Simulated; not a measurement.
# W(110) / 1 layer Mo(110) / W(110): resistance against film thickness, part 2 of 2

Wanted: interface resistance and thickness dependence for W(110) / 1 layer Mo(110) / W(110).

unnamed code; plane-wave DFT, PBE, PAW files; ballistic transport by layer matching (Landauer), zero bias; PAW set soft_1.

So far. Step 2 (With 1 layer): The lead's potential steps by 1.1 meV from period to period, small in itself. The program estimates the junction's conductance to 7.4 % from the k-mesh, 0.1 % from the leads' distance from neutral and 0.3 % from their steps. Step 3 (With 3 layers, k-mesh 14×14×1, film layers 3): The conductance of the junction is 7.9e14 S/m², 6.7 % under the 8.5e14 S/m² of the last finished run, within the error estimates, leads' steps apart, of 7.4 and 6.7 %.

## Step 4: With 5 layers, k-mesh 14×14×1, film layers 5

The stack now holds 5 film layers; the k-mesh follows the cell, and the energies span -0.27 to 0.27 eV.

System of this step: W(110) / 5 layers Mo(110) / W(110). The cell holds 14 atoms: 9 W and 5 Mo. Its edges and angles: a = 2.741 Å, b = 2.741 Å, c = 31.142 Å, α = 90.0°, β = 90.0°, γ = 109.5°. It derives from W and Mo. Regions: lead, 9 atoms (9 W); films, 5 atoms (5 Mo). The structure is stacked along c, and the current runs across the ab planes.

input.yaml

```yaml
crystal:
  lattice:
    - [1.5824, -2.2378515411, 0.0]
    - [1.5824, 2.2378515411, 0.0]
    - [0.0, 0.0, 31.1421839407]
  atoms:
    - { symbol: W, position: [0.0, 0.0, 0.0359295858] }
    - { symbol: W, position: [0.5, 0.5, 0.1077887575] }
    - { symbol: W, position: [0.0, 0.0, 0.1796479291] }
    - { symbol: W, position: [0.5, 0.5, 0.2515071007] }
    - { symbol: Mo, position: [0.0, 0.0, 0.3227634321] }
    - { symbol: Mo, position: [0.5, 0.5, 0.3934169231] }
    - { symbol: Mo, position: [0.0, 0.0, 0.4640704142] }
    - { symbol: Mo, position: [0.5, 0.5, 0.5347239052] }
    - { symbol: Mo, position: [0.0, 0.0, 0.6053773963] }
    - { symbol: W, position: [0.5, 0.5, 0.6766337276] }
    - { symbol: W, position: [0.0, 0.0, 0.7484928993] }
    - { symbol: W, position: [0.5, 0.5, 0.8203520709] }
    - { symbol: W, position: [0.0, 0.0, 0.8922112425] }
    - { symbol: W, position: [0.5, 0.5, 0.9640704142] }
kpoints:
  mp_grid: { grid: [14, 14, 1] }
hamiltonian:
  xc: pbe
  pseudopotentials: { kind: paw, paw: { folder: soft_1 } }
scf:
  occupations: { method: fermi_dirac, width: 0.1 }
output:
  transmission:
    leads: [[0, 1]]
    kmesh: [28, 28]
    e_range: [-0.27, 0.27]
    de: 0.036
  write_potential: true
  write_density: true
  volumetric_format: npy
```

Run with:

```sh
> dft run input.yaml --threads 4 --pin off --max-ram 15360MiB --backend cpu --events-out ev --progress --plain --runs-dir out
```

Numbers of over 12 decimals in the logs are rounded to 6 here.

The program printed:

```text
[...]
Crystal: 14 atoms, lattice volume = 220.560 Å³
Basis set: ecut = 420 eV, 4399 PW (Γ)
Bands: 118, of which v1, the nominal top of the filled ones, is band 98 counted from 1 (97 counted from 0)
Symmetry: 8 space group operations
[...]
k-points: 57 of 196
[...]
--- Transmission ---
  basis      : 63 plane waves across, 48 finite elements along
  points     : 211, standing for a mesh of 28 x 28
[...]
filled         : 14.0 meV under the level at which it is neutral
    channels       : 8.367347e-1 a spin
[...]
slowest decay  : 0.0194 /Å at (-0.4643, 0.2143)
  junction   : crystal 0 to crystal 0, -0.70 to 28.21 Å
    transmission   : 7.614008e-1 a spin
[...]
resistance     : 1.1176e-4 Ω µm² beyond half of each lead's own
[key lines of the parts left out:]
SCF converged after 9 iterations
Free energy (F): -118253.596744 eV
Fermi energy:    21.994980 eV
```

The job ended after 81 s (4 threads of Intel Xeon Platinum 8488C (Sapphire Rapids), shared host; peak memory 1.5 GiB; 4.9 min of CPU time).

Numbers from this step:

* free energy: -118253.5967 eV
* energy at zero smearing: -118253.4687 eV
* Fermi energy: 21.99 eV
* step of the lead's potential: 0.8 meV
* ballistic conductance of the lead: 9.06e14 S/m²
* estimated errors of the lead's conductance: 0, 8.4, 1.3 % (band edges, k-mesh, distance from neutral)
* lead conductance per cell: 0.8282 G₀
* conductance of the junction: 8.23e14 S/m²
* junction conductance per cell: 0.7520 G₀
* estimated errors of the junction's conductance: 0.1, 0, 7.2, 0.2, 0.6 % (energy step, band edges, k-mesh, leads' steps, distance from neutral)
* area resistance that the stack adds (contact term taken off, spin by spin): 0.1118 fΩ m²

Per spin. The transmission, zone mean by energy, zero at the Fermi level:

```csv
energy (eV),"transmission, zone mean"
-0.270,0.660
-0.234,0.646
-0.198,0.641
-0.162,0.658
-0.126,0.681
-0.090,0.716
-0.054,0.738
-0.018,0.745
0.018,0.761
0.054,0.769
0.090,0.779
0.126,0.790
0.162,0.834
0.198,0.871
0.234,0.900
0.270,0.927
```

The conductance of the junction is 8.2e14 S/m², 4.0 % over the 7.9e14 S/m² of the last finished run, within the error estimates, leads' steps apart, of 6.7 and 7.2 %.

## Step 5: With 7 layers, k-mesh 14×14×1, film layers 7

The stack now holds 7 film layers; the k-mesh follows the cell, and the energies span -0.27 to 0.27 eV.

System of this step: W(110) / 7 layers Mo(110) / W(110). The cell holds 16 atoms: 9 W and 7 Mo. Its edges and angles: a = 2.741 Å, b = 2.741 Å, c = 35.543 Å, α = 90.0°, β = 90.0°, γ = 109.5°. It derives from W and Mo. Regions: lead, 9 atoms (9 W); films, 7 atoms (7 Mo). The structure is stacked along c, and the current runs across the ab planes.

input.yaml, the sections that differ from step 4:

```yaml
crystal:
  lattice:
    - [1.5824, -2.2378515411, 0.0]
    - [1.5824, 2.2378515411, 0.0]
    - [0.0, 0.0, 35.5427919691]
  atoms:
    - { symbol: W, position: [0.0, 0.0, 0.0314810882] }
    - { symbol: W, position: [0.5, 0.5, 0.0944432647] }
    - { symbol: W, position: [0.0, 0.0, 0.1574054412] }
    - { symbol: W, position: [0.5, 0.5, 0.2203676177] }
    - { symbol: Mo, position: [0.0, 0.0, 0.2828015925] }
    - { symbol: Mo, position: [0.5, 0.5, 0.3447073656] }
    - { symbol: Mo, position: [0.0, 0.0, 0.4066131387] }
    - { symbol: Mo, position: [0.5, 0.5, 0.4685189118] }
    - { symbol: Mo, position: [0.0, 0.0, 0.5304246848] }
    - { symbol: Mo, position: [0.5, 0.5, 0.5923304579] }
    - { symbol: Mo, position: [0.0, 0.0, 0.654236231] }
    - { symbol: W, position: [0.5, 0.5, 0.7166702058] }
    - { symbol: W, position: [0.0, 0.0, 0.7796323823] }
    - { symbol: W, position: [0.5, 0.5, 0.8425945588] }
    - { symbol: W, position: [0.0, 0.0, 0.9055567353] }
    - { symbol: W, position: [0.5, 0.5, 0.9685189118] }
# kpoints, hamiltonian, scf, output: as in step 4
```

The program printed:

```text
[...]
Crystal: 16 atoms, lattice volume = 251.727 Å³
Basis set: ecut = 420 eV, 4989 PW (Γ)
Bands: 135, of which v1, the nominal top of the filled ones, is band 112 counted from 1 (111 counted from 0)
Symmetry: 8 space group operations
[...]
k-points: 57 of 196
[...]
--- Transmission ---
  basis      : 63 plane waves across, 59 finite elements along
  points     : 211, standing for a mesh of 28 x 28
[...]
filled         : 3.7 meV over the level at which it is neutral
    channels       : 8.622449e-1 a spin
[...]
slowest decay  : 0.0189 /Å at (0.3214, 0.1071)
  junction   : crystal 0 to crystal 0, -0.70 to 32.61 Å
    transmission   : 7.520915e-1 a spin
[...]
resistance     : 1.4158e-4 Ω µm² beyond half of each lead's own
[key lines of the parts left out:]
SCF converged after 10 iterations
Free energy (F): -128165.704692 eV
Fermi energy:    21.906982 eV
```

Elapsed: 89 s, on 4 threads; peak memory 1.8 GiB.

Numbers from this step:

- free energy: -128165.7047 eV
- energy at zero smearing: -128165.5429 eV
- Fermi energy: 21.91 eV
- ballistic conductance of the lead: 9.21e14 S/m²
- estimated errors of the lead's conductance: 0, 8.4, 0.3 % (band edges, k-mesh, distance from neutral)
- lead conductance per cell: 0.8416 G₀
- conductance of the junction: 8.15e14 S/m²
- junction conductance per cell: 0.7446 G₀
- estimated errors of the junction's conductance: 0.1, 0.1, 7.1, 0.2, 0.1 % (energy step, band edges, k-mesh, leads' steps, distance from neutral)
- area resistance that the stack adds (contact term taken off, spin by spin): 0.1416 fΩ m²

Per spin. The transmission, zone mean by energy, zero at the Fermi level:

```csv
energy (eV),"transmission, zone mean"
-0.270,0.621
-0.234,0.634
-0.198,0.640
-0.162,0.657
-0.126,0.696
-0.090,0.728
-0.054,0.732
-0.018,0.739
0.018,0.752
0.054,0.742
0.090,0.771
0.126,0.787
0.162,0.820
0.198,0.850
0.234,0.886
0.270,0.938
```

The conductance of the junction is 8.1e14 S/m², 0.99 % under the 8.2e14 S/m² of the last finished run, within the error estimates, leads' steps apart, of 7.2 and 7.1 %.

## Step 6: With 9 layers, k-mesh 14×14×1, film layers 9

The stack now holds 9 film layers; the k-mesh follows the cell, and the energies span -0.27 to 0.27 eV.

System of this step: W(110) / 9 layers Mo(110) / W(110). The cell holds 18 atoms: 9 W and 9 Mo. Its edges and angles: a = 2.741 Å, b = 2.741 Å, c = 39.943 Å, α = 90.0°, β = 90.0°, γ = 109.5°. It derives from W and Mo. Regions: lead, 9 atoms (9 W); films, 9 atoms (9 Mo). The structure is stacked along c, and the current runs across the ab planes.

input.yaml, the sections that differ from step 5:

```yaml
crystal:
  lattice:
    - [1.5824, -2.2378515411, 0.0]
    - [1.5824, 2.2378515411, 0.0]
    - [0.0, 0.0, 39.9433999974]
  atoms:
    - { symbol: W, position: [0.0, 0.0, 0.0280127824] }
    - { symbol: W, position: [0.5, 0.5, 0.0840383471] }
    - { symbol: W, position: [0.0, 0.0, 0.1400639118] }
    - { symbol: W, position: [0.5, 0.5, 0.1960894765] }
    - { symbol: Mo, position: [0.0, 0.0, 0.251645032] }
    - { symbol: Mo, position: [0.5, 0.5, 0.3067305784] }
    - { symbol: Mo, position: [0.0, 0.0, 0.3618161248] }
    - { symbol: Mo, position: [0.5, 0.5, 0.4169016712] }
    - { symbol: Mo, position: [0.0, 0.0, 0.4719872176] }
    - { symbol: Mo, position: [0.5, 0.5, 0.5270727641] }
    - { symbol: Mo, position: [0.0, 0.0, 0.5821583105] }
    - { symbol: Mo, position: [0.5, 0.5, 0.6372438569] }
    - { symbol: Mo, position: [0.0, 0.0, 0.6923294033] }
    - { symbol: W, position: [0.5, 0.5, 0.7478849588] }
    - { symbol: W, position: [0.0, 0.0, 0.8039105235] }
    - { symbol: W, position: [0.5, 0.5, 0.8599360882] }
    - { symbol: W, position: [0.0, 0.0, 0.9159616529] }
    - { symbol: W, position: [0.5, 0.5, 0.9719872176] }
# kpoints, hamiltonian, scf, output: as in step 5
```

The program printed:

```text
[...]
Crystal: 18 atoms, lattice volume = 282.893 Å³
Basis set: ecut = 420 eV, 5615 PW (Γ)
Bands: 152, of which v1, the nominal top of the filled ones, is band 126 counted from 1 (125 counted from 0)
Symmetry: 8 space group operations
[...]
k-points: 57 of 196
[...]
--- Transmission ---
  basis      : 63 plane waves across, 62 finite elements along
  points     : 211, standing for a mesh of 28 x 28
[...]
filled         : 0.4 meV over the level at which it is neutral
    channels       : 8.520408e-1 a spin
[...]
slowest decay  : 0.0052 /Å at (0.4643, 0.2143)
  junction   : crystal 0 to crystal 0, -0.70 to 37.01 Å
    transmission   : 7.358858e-1 a spin
[...]
resistance     : 1.5497e-4 Ω µm² beyond half of each lead's own
[key lines of the parts left out:]
SCF converged after 10 iterations
Free energy (F): -138077.824467 eV
Fermi energy:    21.825284 eV
```

Run time: 1.8 min. Hardware: 4 threads; peak memory 2.2 GiB.

This step gave:

| Item | Value |
| --- | --- |
| free energy | -138077.8245 eV |
| energy at zero smearing | -138077.6412 eV |
| Fermi energy | 21.83 eV |
| ballistic conductance of the lead | 9.18e14 S/m² |
| estimated errors of the lead's conductance | 0, 8.4, 0 % (band edges, k-mesh, distance from neutral) |
| lead conductance per cell | 0.8391 G₀ |
| conductance of the junction | 8.04e14 S/m² |
| junction conductance per cell | 0.7346 G₀ |
| estimated errors of the junction's conductance | 0, 0, 7.2, 0.3, 0 % (energy step, band edges, k-mesh, leads' steps, distance from neutral) |
| area resistance that the stack adds (contact term taken off, spin by spin) | 0.1550 fΩ m² |

Per spin. The transmission, zone mean by energy, zero at the Fermi level:

```csv
energy (eV),"transmission, zone mean"
-0.270,0.631
-0.234,0.628
-0.198,0.648
-0.162,0.667
-0.126,0.706
-0.090,0.725
-0.054,0.729
-0.018,0.728
0.018,0.736
0.054,0.748
0.090,0.750
0.126,0.761
0.162,0.789
0.198,0.820
0.234,0.887
0.270,0.924
```

The conductance of the junction is 8.0e14 S/m², 1.3 % under the 8.1e14 S/m² of the last finished run, within the error estimates, leads' steps apart, of 7.1 and 7.2 %.

## Step 7: All levels side by side

Times are for 4 threads of Intel Xeon Platinum 8488C (Sapphire Rapids), shared host. The series side by side:

```csv
no.,film layers,"area resistance that the stack adds (contact term taken off, spin by spin) (fΩ m²)",conductance of the junction (S/m²),time,memory (GiB)
1,1,0.08851,8.48e14,2.9 min,1.5
2,3,0.1731,7.91e14,74 s,1.2
3,5,0.1118,8.23e14,81 s,1.5
4,7,0.1416,8.15e14,89 s,1.8
5,9,0.1550,8.04e14,1.8 min,2.2
```

## Step 8: With 3 layers

The same run once more with an input made wrong on purpose.

This step: plane-wave DFT, PBE, PAW files; ballistic transport by layer matching (Landauer), zero bias; changed: magnetization = null, crystal.atoms[0].spin = 2.0, scf.max_iter = 100.

System of this step: W(110) / 3 layers Mo(110) / W(110). The cell holds 12 atoms: 9 W and 3 Mo. Cell: a = 2.741 Å, b = 2.741 Å, c = 26.742 Å, α = 90.0°, β = 90.0°, γ = 109.5°. It derives from W and Mo. Regions: lead, 9 atoms (9 W); films, 3 atoms (3 Mo). The structure is stacked along c, and the current runs across the ab planes.

input.yaml, the sections that differ from step 6:

```yaml
crystal:
  lattice:
    - [1.5824, -2.2378515411, 0.0]
    - [1.5824, 2.2378515411, 0.0]
    - [0.0, 0.0, 26.7415759124]
  atoms:
    - { symbol: W, position: [0.0, 0.0, 0.0418421777], spin: 2.0 }
    - { symbol: W, position: [0.5, 0.5, 0.125526533] }
    - { symbol: W, position: [0.0, 0.0, 0.2092108884] }
    - { symbol: W, position: [0.5, 0.5, 0.2928952437] }
    - { symbol: Mo, position: [0.0, 0.0, 0.375877555] }
    - { symbol: Mo, position: [0.5, 0.5, 0.4581578223] }
    - { symbol: Mo, position: [0.0, 0.0, 0.5404380896] }
    - { symbol: W, position: [0.5, 0.5, 0.623420401] }
    - { symbol: W, position: [0.0, 0.0, 0.7071047563] }
    - { symbol: W, position: [0.5, 0.5, 0.7907891116] }
    - { symbol: W, position: [0.0, 0.0, 0.874473467] }
    - { symbol: W, position: [0.5, 0.5, 0.9581578223] }
scf:
  occupations: { method: fermi_dirac, width: 0.1 }
  max_iter: 100
# kpoints, hamiltonian, output: as in step 6
```

The program printed:

```text
Error: inconsistent input (magnetization.spin_polarized): false but per-atom `spin:`, `per_species`, `initial_magnetization`, `magnetic_field`, or `spin_locking` is set
```

The job ended after 0.03 s (4 threads; peak memory 0.042 GiB).

The program refused the input before any cycle.

The program's message: “Error: inconsistent input (magnetization.spin_polarized): false but per-atom `spin:`, `per_species`, `initial_magnetization`, `magnetic_field`, or `spin_locking` is set”

The change that led to it: magnetization = null and crystal.atoms[0].spin = 2.0.

## Step 9: Outcome

```
area resistance, 1 layer  : 0.0885 fΩ m²
area resistance, 3 layers : 0.173 fΩ m²
area resistance, 5 layers : 0.112 fΩ m²
area resistance, 7 layers : 0.142 fΩ m²
area resistance, 9 layers : 0.155 fΩ m²
```

In words: The stack adds 0.089 fΩ m² with 1 layer and 0.15 fΩ m² with 9. From 3 layers on no step exceeds the two runs' error estimates together, as expected where only the two interfaces scatter; half the mean, 0.073 fΩ m², is a rough coherent figure for one interface. Atoms sit on ideal sites and aren't relaxed. Spin-orbit coupling is left out, which matters for W. Mo(110) is stretched by 0.57 % in plane to fit W(110).

[Logs are printed without paths, hosts, clocks, repeated set-up lines and the standing remarks that a program may print on its own settings, such as how far it seeks lower states.]

[Hosts, paths, dates, database ids (printed as entryN), source tags and the programs' standing remarks are cut or masked in the printed files.]
